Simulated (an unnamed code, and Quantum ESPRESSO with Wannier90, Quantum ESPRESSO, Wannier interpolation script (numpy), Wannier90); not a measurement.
## free-standing triangular Pd monolayer, spacing 3.069 A in the unnamed code and in Quantum ESPRESSO with Wannier90

Aim: run one cell of free-standing triangular Pd monolayer, spacing 3.069 A through two programs and see how far the Hall conductivities agree.

Program: unnamed code, and Quantum ESPRESSO with Wannier90. Level of theory: PBEsol, plane waves, spinors with spin–orbit coupling; Wannier interpolation. Results are calculated unless marked as measured.

Report form: the programs' logs are mostly left out.

In doubt: a PseudoDojo file used here is known to give poor structures and forces (steps 5, 6, 7, 8, 9), which bears on pressures, cells, forces and phonons.

### Step 1. The structure

The cell holds 1 atom: 1 Pd. Cell: a = 3.069 Å, b = 3.069 Å, c = 14.000 Å, α = 90.0°, β = 90.0°, γ = 120.0°. model lattice. Vacuum lies along c.

 

### Step 2. SCF on spinors, the unnamed code

Without spin–orbit coupling the anomalous Hall conductivity of a collinear magnet vanishes, so the run uses two-component states. It also sets the energy scale for the windows of the Wannier step. With the coupling on, the direction of the moments lowers the symmetry and decides which components may be finite. A path through the zone is solved too, as a test for the model.

Starting order: parallel moments, majority spin along (0.00, 0.00, 1.00).

The input, input.yaml:

```yaml
crystal:
  lattice:
    - [3.069, 0.0, 0.0]
    - [-1.5345, 2.657832, 0.0]
    - [0.0, 0.0, 14.0]
  atoms:
    - { symbol: Pd, position: [0.0, 0.0, 0.5], spin: 0.6, spin_axis: [0.0, 0.0, 1.0] }
kpoints:
  mp_grid: { grid: [8, 8, 1] }
  band_path:
    path:
      - [0.0, 0.0, 0.0]
      - [0.4999999975, 3.4e-09, 0.0]
      - [0.3333333317, 0.3333333384, 0.0]
      - [0.0, 0.0, 0.0]
    npoints: 15
scf:
  occupations: { method: fermi_dirac, width: 0.05 }
  n_extra_bands: 10
  max_iter: 120
  lower_state_search: "off"
hamiltonian:
  xc: pbesol
  pseudopotentials: { kind: nc_fr }
magnetization:
  noncollinear: true
  spin_orbit: true
basis:
  ecutwfc: 890.0
output:
  write_bands: true
  eigenvalues: true
checkpoint:
  write: ck
```

On the command line:

```
> dft run input.yaml --threads 4 --pin off --max-ram 10240MiB --backend cpu --events-out ev --progress --plain --runs-dir out
```

Run time: 17 s. Hardware: 4 threads of Intel Xeon Platinum 8375C at 2.90GHz (Ice Lake), shared host; peak memory 1 GiB.

Read from the output:

| Quantity | Value |
| --- | --- |
| Fermi energy | -2.637 eV |
| magnetization | 0.3702 μB |

The run ends ferromagnetic, in the typed pattern.

The cutoff lies under the one recommended for these potentials, to save time; total energies need not be converged at it.

### Step 3. Overlaps and projections

Hall sums need up to millions of k-points, far too many to solve directly. Wannier functions carry the Hamiltonian from a coarse mesh to any point. States in the frozen window are kept exactly on the mesh, and the wide outer window gives the s and p orbitals states to project on.

Trial orbitals: Pd 5s, Pd 5p and Pd 4d (18 spinor functions). The windows are counted from the Fermi energy of the run before: outer to 38.0 eV above it, frozen to 3.0 eV.

input.yaml, the sections that differ from step 2:

```yaml
kpoints:
  mp_grid: { grid: [8, 8, 1] }
checkpoint:
  read: ck
  post_process_only: true
output:
  wannier:
    kmesh: [5, 5, 1]
    projections:
      - { species: Pd, l: s, shell: 5 }
      - { species: Pd, l: p, shell: 5 }
      - { species: Pd, l: d, shell: 4 }
    seedname: w
    disentanglement: { window: [-5.85, 35.36], frozen_window: [-5.85, 0.36] }
# crystal, scf, hamiltonian, magnetization, basis: as in step 2
```

The job ended after 58 s (4 threads; peak memory 2.9 GiB).

The run wrote the overlaps, projections and energies for the next step.

### Step 4. Sums over the zone

The Berry curvature peaks sharply where spin–orbit coupling splits states near the Fermi energy, so the sum is repeated on finer meshes, and a temperature smooths the occupation step.

A script picks the subspace from the projections, lowers the spread by a short descent, and takes spin and orbital operators from the orthonormalised projections. Pairs of states closer than 0.02 eV are damped in the spin and orbital sums (the key broadening serves the optics alone). Meshes are rounded to multiples of the Wannier mesh, and the results are averaged over the point group, which imposes its zeros and equalities. The tops of the windows are set anew from the energies on the Wannier mesh. The key l_leaves_out drops the listed p shells from the orbital operator. The cell holds 14.0 Å along the normal, vacuum included. Logs give S/cm of that cell; tables and results give the sheet's conductance, and components with a current or field along the normal have no meaning. The axis is that of the majority spin, which the programs print as a positive magnetization.

The input, berry.in:

```
seed = w
model = projections
fermi_energy = -2.63746
temperature = 100
threads = 4
electrons = 10
moments = -0.000 -0.000 0.318
meshes = 60 60 1  130 130 1  195 195 1
reduce_mesh = true
outer_window = -5.85 35.35
frozen_window = -5.85 0.36
subspace_iterations = 15
spread_steps = 150
start = atomic
l_leaves_out = 2  # p shells of the metals
broadening = 0.05
plane = -0.5 -0.5 -0.0  1 0 0  0 1 0
plane_points = 61
node_window = 0.2
node_mesh = 14
tight_binding_limit = true
bands_file = bands.tsv
path = 0 0 0  0.5 3.4e-09 0  0.33333333 0.33333334 0  0 0 0
check_window = 1.5
```

On the command line:

```
> python berry.py berry.in
```

Elapsed: 7.3 s, on 4 threads; peak memory 0.36 GiB.

The model follows the run's bands within 1.5 eV of the Fermi energy to 9.1 meV r.m.s. and 70 meV at worst, inside the 50 and 400 meV that were set as limits.

On the meshes from coarse to fine the Hall conductance at 100 K reads 1.819, 1.820 and 1.819 e²/h. The last step changes it by under 1 %, so at the Fermi energy the sum has settled for this model.

On the meshes from coarse to fine the spin Hall component z:xy at 100 K reads 0.119, 0.117 and 0.116 (hbar/e) e²/h. The last step changes it by about 1 %, so at the Fermi energy the sum has settled for this model.

T = 100 K, mesh [195, 195, 1]. Table of anomalous Hall conductivity, xy by shift of the Fermi energy, zero at the neutral filling:

| shift of the Fermi energy (eV) | anomalous Hall conductivity, xy (e²/h) |
| --- | --- |
| -1.50 | -1.50 |
| -1.40 | -0.169 |
| -1.30 | -0.377 |
| -1.20 | 0.564 |
| -1.10 | -0.503 |
| -1.00 | -0.859 |
| -0.90 | -0.681 |
| -0.80 | 0.472 |
| -0.65 | -0.818 |
| -0.55 | 0.218 |
| -0.45 | 0.031 |
| -0.35 | 0.733 |
| -0.25 | 0.024 |
| -0.15 | 2.72 |
| -0.05 | 2.32 |
| 0.00 | 1.82 |
| 0.05 | 1.07 |
| 0.15 | 0.166 |
| 0.25 | 0.077 |
| 0.35 | 0.064 |
| 0.45 | 0.057 |
| 0.55 | 0.05 |
| 0.65 | 0.044 |
| 0.80 | 0.036 |
| 0.90 | 0.032 |
| 1.00 | 0.029 |
| 1.10 | 0.025 |
| 1.20 | 0.022 |
| 1.30 | 0.02 |
| 1.40 | 0.018 |
| 1.50 | 0.017 |

T = 100 K, mesh [195, 195, 1]. Spin Hall conductivity, z:xy against shift of the Fermi energy, zero at the neutral filling:

| shift of the Fermi energy (eV) | spin Hall conductivity, z:xy ((hbar/e) e²/h) |
| --- | --- |
| -1.50 | -1.10 |
| -1.40 | -0.233 |
| -1.30 | -0.576 |
| -1.20 | -0.428 |
| -1.10 | 0.216 |
| -1.00 | -0.677 |
| -0.90 | -0.489 |
| -0.80 | -0.195 |
| -0.65 | -0.229 |
| -0.55 | -0.55 |
| -0.45 | -0.099 |
| -0.35 | 1.18 |
| -0.25 | 1.44 |
| -0.15 | 1.22 |
| -0.05 | 0.178 |
| 0.00 | 0.116 |
| 0.05 | 0.132 |
| 0.15 | 0.015 |
| 0.25 | 0.07 |
| 0.35 | 0.103 |
| 0.45 | 0.116 |
| 0.55 | 0.119 |
| 0.65 | 0.116 |
| 0.80 | 0.11 |
| 0.90 | 0.104 |
| 1.00 | 0.099 |
| 1.10 | 0.093 |
| 1.20 | 0.088 |
| 1.30 | 0.083 |
| 1.40 | 0.078 |
| 1.50 | 0.074 |

### Step 5. The state with spin–orbit coupling, Quantum ESPRESSO

The second program starts from the same cell and the same pattern of moments (typed as fractions of the valence charge, somewhat larger).

Starting order: parallel moments, majority spin along (0.00, 0.00, 1.00).

The input, scf.in:

```
&control
  calculation = 'scf', prefix = 'w', outdir = './tmp', pseudo_dir = './pseudo'
/
&system
  ibrav = 0, nat = 1, ntyp = 1
  ecutwfc = 70
  occupations = 'smearing', smearing = 'fd', degauss = 0.003675
  nbnd = 29
  noncolin = .true., lspinorb = .true.
  starting_magnetization(1) = 0.050, angle1(1) = 0.0000, angle2(1) = 0.0000
/
&electrons
  conv_thr = 1e-09, mixing_beta = 0.4, mixing_mode = 'plain', electron_maxstep = 100
/
CELL_PARAMETERS angstrom
 3.06900000 0.00000000 0.00000000
 -1.53450000 2.65783200 0.00000000
 0.00000000 0.00000000 14.00000000
ATOMIC_SPECIES
 Pd 1.0 Pd.upf
ATOMIC_POSITIONS crystal
 Pd 0.00000000 0.00000000 0.50000000
K_POINTS automatic
 8 8 1 0 0 0
```

On the command line:

```
> OMP_NUM_THREADS=1 mpirun -n 4 pw.x -nk 4 -in scf.in > scf.out
```

Numbers from this step:

```
Fermi energy           : -2.636 eV
magnetization          : 0, 0, 0.37 μB
absolute magnetization : 0.38 μB
```

The run ends ferromagnetic, in the typed pattern.

### Step 6. Non-self-consistent run

This interface needs every point of a uniform mesh, without symmetry, and many empty states for the outer window.

The input, nscf.in:

```
&control
  calculation = 'nscf', prefix = 'w', outdir = './tmp', pseudo_dir = './pseudo', verbosity = 'low'
/
&system
  ibrav = 0, nat = 1, ntyp = 1
  ecutwfc = 70
  occupations = 'smearing', smearing = 'fd', degauss = 0.003675
  nbnd = 89
  noncolin = .true., lspinorb = .true.
  starting_magnetization(1) = 0.050, angle1(1) = 0.0000, angle2(1) = 0.0000
  nosym = .true., noinv = .true.
/
&electrons
  conv_thr = 1e-09, mixing_beta = 0.4, mixing_mode = 'plain', electron_maxstep = 100, diago_full_acc = .true.
/
CELL_PARAMETERS angstrom
 3.06900000 0.00000000 0.00000000
 -1.53450000 2.65783200 0.00000000
 0.00000000 0.00000000 14.00000000
ATOMIC_SPECIES
 Pd 1.0 Pd.upf
ATOMIC_POSITIONS crystal
 Pd 0.00000000 0.00000000 0.50000000
K_POINTS crystal
25
 0.0000000000 0.0000000000 0.0000000000 0.04000000
 0.0000000000 0.2000000000 0.0000000000 0.04000000
 0.0000000000 0.4000000000 0.0000000000 0.04000000
 ... (the rest of the uniform mesh)
```

On the command line:

```
> OMP_NUM_THREADS=1 mpirun -n 4 pw.x -nk 4 -in nscf.in > nscf.out
```

### Step 7. The interface to Wannier90

Overlaps between neighbouring points give spreads and the position operator; the spin matrices serve the spin current.

The input, pw2wan.in:

```
&inputpp
  outdir = './tmp', prefix = 'w', seedname = 'w'
  write_mmn = .true., write_amn = .true., write_spn = .true., spn_formatted = .true.
/
```

On the command line:

```
> OMP_NUM_THREADS=1 mpirun -n 4 pw2wannier90.x -in pw2wan.in > pw2wannier90.out
```

### Step 8. Subspace and localisation

Wannier90 first disentangles the subspace, then fixes the gauge.

The input, w.win:

```
num_wann = 18
num_bands = 81
exclude_bands = 1-8
dis_win_max = 25.78
dis_froz_max = 0.36
dis_num_iter = 200
dis_conv_tol = 1e-7
dis_mix_ratio = 0.8
num_iter = 200
conv_tol = 1e-6
conv_window = 4
num_print_cycles = 50
guiding_centres = true
spinors = true
spn_formatted = true
write_u_matrices = true
begin projections
f=0.000000,0.000000,0.500000:s;p;d
end projections
begin unit_cell_cart
ang
 3.06900000 0.00000000 0.00000000
 -1.53450000 2.65783200 0.00000000
 0.00000000 0.00000000 14.00000000
end unit_cell_cart
begin atoms_frac
Pd 0.00000000 0.00000000 0.50000000
end atoms_frac
mp_grid = 5 5 1
begin kpoints
 0.0000000000 0.0000000000 0.0000000000
 0.0000000000 0.2000000000 0.0000000000
 0.0000000000 0.4000000000 0.0000000000
 ... (the rest of the uniform mesh)
end kpoints
```

On the command line:

```
> OMP_NUM_THREADS=1 mpirun -n 4 wannier90.x w > wannier90.out
```

Read from the output:

```yaml
gauge_invariant_spread: 15.94 Å²
diagonal_spread: 0.01241 Å²
off_diagonal_spread: 4.643 Å²
total_spread: 20.60 Å²
```

Interpolated by postw90 (geninterp) along a path through the zone, the model misses the run's bands near the Fermi energy by 8.1 meV r.m.s. (38 meV at most).

### Step 9. Interpolation on dense meshes

The same sums are made on Wannier90's model.

A script takes Wannier90's subspace and gauge as they are, with no iterations of its own, and reads the exact spin matrices. Pairs of states closer than 0.02 eV are damped in the spin and orbital sums (the key broadening serves the optics alone). Meshes are rounded to multiples of the Wannier mesh, and the results are averaged over the point group, which imposes its zeros and equalities. The key l_leaves_out drops the listed p shells from the orbital operator. The cell holds 14.0 Å along the normal, vacuum included. Logs give S/cm of that cell; tables and results give the sheet's conductance, and components with a current or field along the normal have no meaning. The axis is that of the majority spin, which the programs print as a positive magnetization.

The input, berry.in:

```
seed = w
model = wannier90
reduce_mesh = true
fermi_energy = -2.63600
temperature = 100
threads = 4
electrons = 10
moments = 0.000 -0.000 0.364
meshes = 60 60 1  130 130 1  195 195 1
outer_window = -5.9 25.78
frozen_window = -5.9 0.36
l_leaves_out = 2  # p shells of the metals
broadening = 0.2
plane = -0.5 -0.5 -0.0  1 0 0  0 1 0
plane_points = 61
node_window = 0.2
node_mesh = 14
```

On the command line:

```
> python berry.py berry.in
```

Wall time 3.3 s (4 threads); peak memory 0.16 GiB; 7.4 s of CPU time.

The model follows the run's bands within 1.5 eV of the Fermi energy to 8.1 meV r.m.s. and 38 meV at worst, inside the 50 and 400 meV that were set as limits.

On the meshes from coarse to fine the Hall conductance at 100 K reads 1.895, 2.000 and 1.889 e²/h. The last step changes it by about 6 %.

On the meshes from coarse to fine the spin Hall component z:xy at 100 K reads 0.122, 0.138 and 0.134 (hbar/e) e²/h. The last step changes it by about 4 %.

### Step 10. The two chains compared

Potentials: norm-conserving in the unnamed code, norm-conserving in Quantum ESPRESSO (the same PseudoDojo files). Cutoffs 890 and 952.4 eV, self-consistent meshes 8×8×1 and 8×8×1, smearing 0.05 and 0.05 eV.

| quantity | unnamed code | Quantum ESPRESSO |
| --- | --- | --- |
| Hall conductivity, xy (e²/h) | 1.819 | 1.889 |
| Nernst conductivity, xy (nA/K) | 1.599 | 2.201 |
| spin Hall conductivity ((hbar/e) e²/h) | 0.116 | 0.134 |
| miss along the path near the Fermi energy, r.m.s. (eV) | 0.009144 | 0.0081 |

The runs together. Anomalous Hall conductivity against shift of the Fermi energy, zero at the neutral filling:

| shift of the Fermi energy (eV) | unnamed code (e²/h) | Quantum ESPRESSO (e²/h) |
| --- | --- | --- |
| -1.50 | -1.50 | -1.45 |
| -1.40 | -0.169 | -0.111 |
| -1.35 | -0.511 | -0.781 |
| -1.25 | -0.12 | 0.118 |
| -1.20 | 0.564 | 0.776 |
| -1.10 | -0.503 | -0.018 |
| -1.00 | -0.859 | -0.099 |
| -0.95 | -0.662 | -0.283 |
| -0.85 | -0.621 | -0.618 |
| -0.75 | -0.872 | -1.04 |
| -0.70 | -1.93 | -1.71 |
| -0.60 | -0.182 | -0.067 |
| -0.55 | 0.218 | 0.246 |
| -0.45 | 0.031 | -0.502 |
| -0.35 | 0.733 | 0.574 |
| -0.30 | 0.411 | 0.287 |
| -0.20 | 0.802 | 1.06 |
| -0.10 | 2.67 | 2.68 |
| -0.05 | 2.32 | 2.37 |
| 0.00 | 1.82 | 1.89 |
| 0.05 | 1.07 | 1.08 |
| 0.10 | 0.506 | 0.486 |
| 0.20 | 0.097 | 0.102 |
| 0.30 | 0.068 | 0.074 |
| 0.35 | 0.064 | 0.07 |
| 0.45 | 0.057 | 0.062 |
| 0.55 | 0.05 | 0.054 |
| 0.60 | 0.047 | 0.051 |
| 0.70 | 0.041 | 0.045 |
| 0.75 | 0.039 | 0.043 |
| 0.85 | 0.034 | 0.038 |
| 0.95 | 0.03 | 0.034 |
| 1.00 | 0.029 | 0.032 |
| 1.10 | 0.025 | 0.029 |
| 1.20 | 0.022 | 0.026 |
| 1.25 | 0.021 | 0.025 |
| 1.35 | 0.018 | 0.022 |
| 1.40 | 0.018 | 0.021 |
| 1.50 | 0.017 | 0.019 |

### Step 11. By hand

The log gives 522.8 S/cm for a cell 14.00 Å high. A sheet's conductance is that value times the height: 522.8 S/cm × 14.00×10⁻⁸ cm = 7.319×10⁻⁵ S. One quantum is e²/h = 3.874×10⁻⁵ S, so the sheet carries 1.889 e²/h, whatever the vacuum.

### Step 12. What came out

```
Hall conductivity, xy, unnamed           : 1.819 e²/h
Hall conductivity, xy, Quantum ESPRESSO  : 1.889 e²/h
spin Hall conductivity, unnamed          : 0.116 (hbar/e) e²/h
spin Hall conductivity, Quantum ESPRESSO : 0.134 (hbar/e) e²/h
```

**Reading.** The Hall conductivities, 1.82 and 1.89, differ by 3.7 % of the larger, which lies inside the last mesh step of the sums (0.11), so no difference between the programs is shown. The spin Hall conductivities, 0.116 and 0.134, differ by 13 % of the larger. A shift of the Fermi energy by ±0.1 eV moves the largest component of the unnamed-code model between 0.506 and 2.67 e²/h, so doping, disorder or another functional can change it much. Leaving out the off-diagonal position elements (the tight-binding limit) moves the Hall vector by 4.8 %. In doubt for Quantum ESPRESSO: the spin Hall value (on the coarsest mesh the averaging over the point group removed a part that isn't small against it). Over the scan the two curves (xy) lie furthest apart at a shift of -1.00 eV (-0.859 against -0.099), which is 28 % of the larger curve's peak. Both models are summed by one script on like meshes, so this tests the states and the Wannier functions, not the sum. The spin operators differ too: projected for the unnamed code, exact for Quantum ESPRESSO. The self-consistent runs give net moments of 0.37 and 0.37 μB a cell. In the results only the spin Hall component with the spin along the moments is given; where spin–orbit splittings are small, it also hangs on the damping of close pairs (0.02 eV here). Only the intrinsic part is computed; wherever there are carriers, scattering adds side-jump and skew parts of either sign. The typed magnetic state was kept; it was not shown to be the lowest, and a real sample may order otherwise. The atoms were not relaxed.

[Logs and program files are shortened in this print: banners, set-up blocks, solver, clock and traceback lines can be left out without a mark of their own.]

[Logs are printed without paths, hosts, clocks, repeated set-up lines and the standing remarks that a program may print on its own settings, such as how far it seeks lower states.]

[Hosts, paths, dates, database ids (printed as entryN), source tags and the programs' standing remarks are cut or masked in the printed files.]

[Where a cell is said to come from a database of computed structures, the database is the Materials Project.]

[Lattice constants of own cells that a recipe calls measured were typed without a cited source.]

[This study's Quantum ESPRESSO runs used version 7.5.]
